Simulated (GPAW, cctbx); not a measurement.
# How far are the atoms of BPb from free atoms?

Question: by how much does bonding change the X-ray structure factors of BPb, how firmly does DFT give the change, and what does a routine refinement make of it?

The cell comes from substitution in a known structure type and wasn't matched to any measured phase. All numbers below are calculated.

## Step 1: Relax the structure

The density hangs on the geometry, so cell and atoms are relaxed first, with the symmetry held. The cutoff is set higher than for the density because stress converges slowly with plane waves.

Settings: GPAW 26.7.0, PBE, 670 eV, 6×6×6 k-points, Fermi–Dirac width 0.1 eV, BFGS to 0.03 eV/Å.

```text
cell
1.0
     3.341000000    0.000000000    0.000000000
     0.000000000    3.341000000    0.000000000
     0.000000000    0.000000000    3.341000000
Pb B
1 1
Direct
0.000000000 0.000000000 0.000000000
0.500000000 0.500000000 0.500000000
```

```console
$ OMP_NUM_THREADS=1 mpirun -n 4 gpaw python run.py > gpaw.log
```

```text
BFGS:    0       -7.260799        0.184638
BFGS:    1       -7.262264        0.156388
BFGS:    2       -7.266284        0.003318
cell  3.3699 3.3699 3.3699  90.00 90.00 90.00
volume 38.270 A^3, largest force 0.000 eV/A, largest stress 0.03 GPa
```

After 2 steps the volume has changed by +2.6 % and the energy by -0.005 eV; the largest stress left is 0.03 GPa. It took 7 s on 4 cores of Arm Neoverse V2 (shared host), peak memory 0.68 GiB.

Relaxed structure: Pm-3m (no. 221), a = 3.3699 Å, b = 3.3699 Å, c = 3.3699 Å, α = 90.00°, β = 90.00°, γ = 90.00°.

| atom | mult. | x | y | z |
| --- | --- | --- | --- | --- |
| Pb1 | 1 | 0 | 0 | 0 |
| B1 | 1 | 1/2 | 1/2 | 1/2 |

## Step 2: The all-electron density

X-rays see the whole electron density, so the PAW density is rebuilt with its core regions. Subtracting spherical free atoms from the same code cancels the cores and leaves the deformation density Δρ, the part due to bonding.

Settings: PBE, 550 eV, 7×7×7 k-points, Fermi–Dirac width 0.1 eV; primitive cell of 2 atoms.

```console
$ OMP_NUM_THREADS=1 mpirun -n 4 gpaw python run.py > gpaw.log
```

```text
|iter:   1|       0s |   -7.452198 | +0.14 |       |
|iter:   2|       0s |   -7.423727 | -2.06 | -1.39 |
|iter:   3|       0s |   -7.309309 | -1.76 | -1.44 |
...
|iter:   6|       0s |   -7.309140c| -5.49 | -3.53 |
|iter:   7|       0s |   -7.309139c| -6.09 | -3.91 |
|iter:   8|       1s |   -7.309139c| -8.04c| -4.66c|
```

```text
grid (40, 40, 40)  electrons 87.000  moved by bonding 0.199 e
deformation density beyond 0.5 A of the nuclei: max 0.022, min -0.035 e/A^3
atom        x       y       z   Voronoi charge  moment
Pb1    0.0000  0.0000  0.0000      0.178       0.00
B 2    0.5000  0.5000  0.5000     -0.178       0.00
mean inner potential of superposed free atoms 20.060 V
total magnetic moment 0.000 muB
```

Deformation density in a plane through the shortest contact of the Pb atom at the origin, in 0.01 e/Å³ (clipped at ±99); x from -1.6 to 4.5 Å, y from 2.4 down to -2.4 Å:

```text
 -1  -2  -1   1   2   0   .   0   1   2   1  -2   0   .   .   0
 -2  -3  -1   1   2   2   1   1   1   1   0  -1  -3  -1  -1  -3
 -2  -1  -1   0   1   2   2   1   1   1   0   0   0  -1  -1  -1
  0  -1  -1  -1  -1   0   1   0   0   1   1   2   2   1   0  -1
  1  -1  -2  -3  -2  -3  -1   0   1   1   1   1   2   2   1   0
  1  -1  -3   0   .   1  -3   0   1   1   0   .   0   1   2   0
  2   0  -1   .   .   .  -2   0   2   2   .   .   .   1   2   0
  1  -1  -3   1   .   0  -3   0   2   2   0   .  -1   1   2   0
  1  -1  -2  -3  -2  -3  -2  -1   1   2   2   1   1   1   1   0
  0   0   0   0  -1  -1  -1  -1   0   1   2   2   1   1   0   0
  1   1   2   2   1   0  -1  -1  -1  -1   0   0   0   0   1   1
  1   1   1   2   1   0  -1  -3  -2  -1  -3  -1   0   1   1   1
  0   .   .   0   2   1  -1  -1  -1   .   1  -3   0   2   1   0
```

Atoms in or within 0.15 Å of the plane: Pb (0.0, 0.0), B (2.9, 0.0) Å. Dots mark points within about 0.45 Å of a nucleus; large values next to them are atomic features.

B gains most (-0.18 e) and Pb loses most (+0.18 e), which isn't the order of electronegativity: valence and coordination count too, and Voronoi cells cut space at the midplane whatever the atoms' sizes. Such charges fall far short of formal ones, since overlapping free atoms already put density on their neighbours. Along the shortest contact from the Pb atom at the map's origin, Pb–B at 2.92 Å, Δρ is +0.01 e/Å³ at the midpoint and highest, +0.02, 1.78 Å from Pb (points within 0.5 Å of a nucleus left out): little piles up between the atoms. At the midpoints of other shortest contacts it is -0.01 (Pb–Pb, 3.37 Å) and +0.01 (B–B, 3.37 Å) e/Å³. Point values carry grid noise of about 0.01 e/Å³. The run needed 8 iterations, 3.9 s.

## Step 3: From the density to structure factors

The Fourier components of Δρ, added to those of the free atoms, give the static X-ray structure factors; the Mott–Bethe relation turns them into the Fourier components V of the potential that fast electrons feel.

```text
static structure factors of the conventional cell: F in electrons, V (Mott-Bethe) in volts
   h  k  l      d  |F| table  |F| free   |F| DFT   change   |V| free  |V| DFT  change %
   0  1  0  3.3699    70.438    70.385    70.245   -0.140     8.997    9.187      2.1
   0  1  1  2.3829    71.333    71.315    71.308   -0.007    10.667   10.672      0.0
   1  1  1  1.9456    62.761    62.740    62.787    0.047     6.465    6.444     -0.3
   0  2  0  1.6849    63.943    63.939    63.906   -0.033     7.841    7.853      0.1
   0  2  1  1.5071    57.554    57.538    57.582    0.045     5.294    5.282     -0.2
   1  2  1  1.3758    58.981    58.966    58.984    0.018     6.355    6.351     -0.1
   0  2  2  1.1914    55.237    55.209    55.230    0.021     5.405    5.401     -0.1
   1  2  2  1.1233    50.453    50.430    50.429   -0.000     4.016    4.016      0.0
   0  3  0  1.1233    50.453    50.430    50.436    0.007     4.016    4.014     -0.0
   0  3  1  1.0657    52.234    52.202    52.204    0.002     4.733    4.733     -0.0
   1  3  1  1.0161    47.855    47.834    47.831   -0.004     3.606    3.607      0.0
   2  2  2  0.9728    49.737    49.706    49.704   -0.001     4.227    4.227      0.0
   0  3  2  0.9346    45.666    45.647    45.640   -0.007     3.280    3.281      0.0
   1  3  2  0.9006    47.609    47.578    47.574   -0.004     3.830    3.830      0.0
```

The largest X-ray change is -0.14 e on 010, 0.2 % of |F|. For electrons V goes as (Z − F)/g², so a change of F counts against Z − F, which is small at low angle and wherever the atoms' terms cancel: |V| of 010 moves by +2.1 % (9.00 to 9.19 V) against -0.2 % in |F|. The last three rows change by 0.01 e or less, against 0.14 e at the top: the effect is concentrated at low angle. The tabulated Hartree–Fock atoms differ from the free DFT atoms by up to 0.05 e, so the choice of reference atom matters too.

## Step 4: The functional ladder

The same geometry is run with other functionals, to see whether the bonding signal is larger than the spread between approximations. Free atoms are LDA for LDA and PBE otherwise; meta-GGAs and hybrids keep PBE cores. Any other changed setting is in the row's label.

```
 run  ΔF 010 (e)  ΔF 111 (e)  ΔF 021 (e)  q(B) (e)  moved (e)   time
 PBE      -0.140      +0.047      +0.045    -0.178      0.199  3.9 s
 LDA      -0.130      +0.036      +0.039    -0.161      0.180  3.6 s
SCAN      -0.101      +0.043      +0.035    -0.135      0.166  5.9 s
```

At the base's settings ΔF(010) spans -0.140 to -0.101 e, a spread of 28 % of the PBE value; over the three listed reflections the spread is at most 28 %, so the sign holds and the size hangs on the functional. Times are from shared hosts.

## Step 5: What a spherical-atom refinement makes of it

Routine crystallography fits spherical atoms. To see the bias, intensities are simulated from tabulated atoms plus the DFT change ΔF, so that bonding alone can misfit (1790 reflections of the full sphere, merged to the counts below, to 0.45 Å, 0.5 % proportional noise plus counting noise, assumed isotropic U as listed, Δρ smeared by the mean U) and refined with cctbx over different ranges.

| range | data | R1 | GooF | U Pb1 (true 0.0031) | U B1 (true 0.0075) | largest shift (Å) | Δρ max, min (e/Å³) |
| --- | --- | --- | --- | --- | --- | --- | --- |
| all data | 69 | 0.0010 | 1.06 | 0.0031 | 0.0076 | 0.0000 | 0.14, -0.13 |
| low resolution, d > 0.84 | 15 | 0.0009 | 1.01 | 0.0031 | 0.0079 | 0.0000 | 0.06, -0.06 |
| high order, d < 0.75 | 48 | 0.0011 | 1.10 | 0.0031 | 0.0076 | 0.0000 | 0.15, -0.11 |
| occupancies free, d > 0.7 | 23 | 0.0007 | 0.90 | 0.0031 | 0.0085 | 0.0000 | 0.06, -0.06 |

With all data GooF is 1.06, so at this noise the bonding hardly shows; the top residual peak, near noise level, lies 0.55 Å from Pb and 2.37 Å from B. No U is off by more than 3 s.u. at low resolution. Symmetry fixes every coordinate, so the shifts are zero by construction. With Pb1 held at 1 and the scale free, the other occupancies refine to B1 1.017(0.012), within three s.u. of full.

## Step 6: Answer

Bonding moves 0.20 e in the primitive cell of BPb and changes the structure factors of the conventional cell in the table above by at most 0.14 e (010, 0.2 %). The shortest bond, Pb–B, has Δρ = +0.01 e/Å³ at its midpoint. At the base's settings ΔF(010) spans -0.140 to -0.101 e, a spread of 28 % of the PBE value; over the three listed reflections the spread is at most 28 %, so the sign holds and the size hangs on the functional. With all data GooF is 1.06, so at this noise the bonding hardly shows. Limits: static density, frozen cores, no spin–orbit coupling.

[Outputs are excerpts: Python notices, other lines and further rows are left out; steps that failed or that the build refused (PBEsol, TPSS) are not shown.]

[Logs are printed without paths, hosts, clocks, repeated set-up lines and the standing remarks that a program may print on its own settings, such as how far it seeks lower states.]
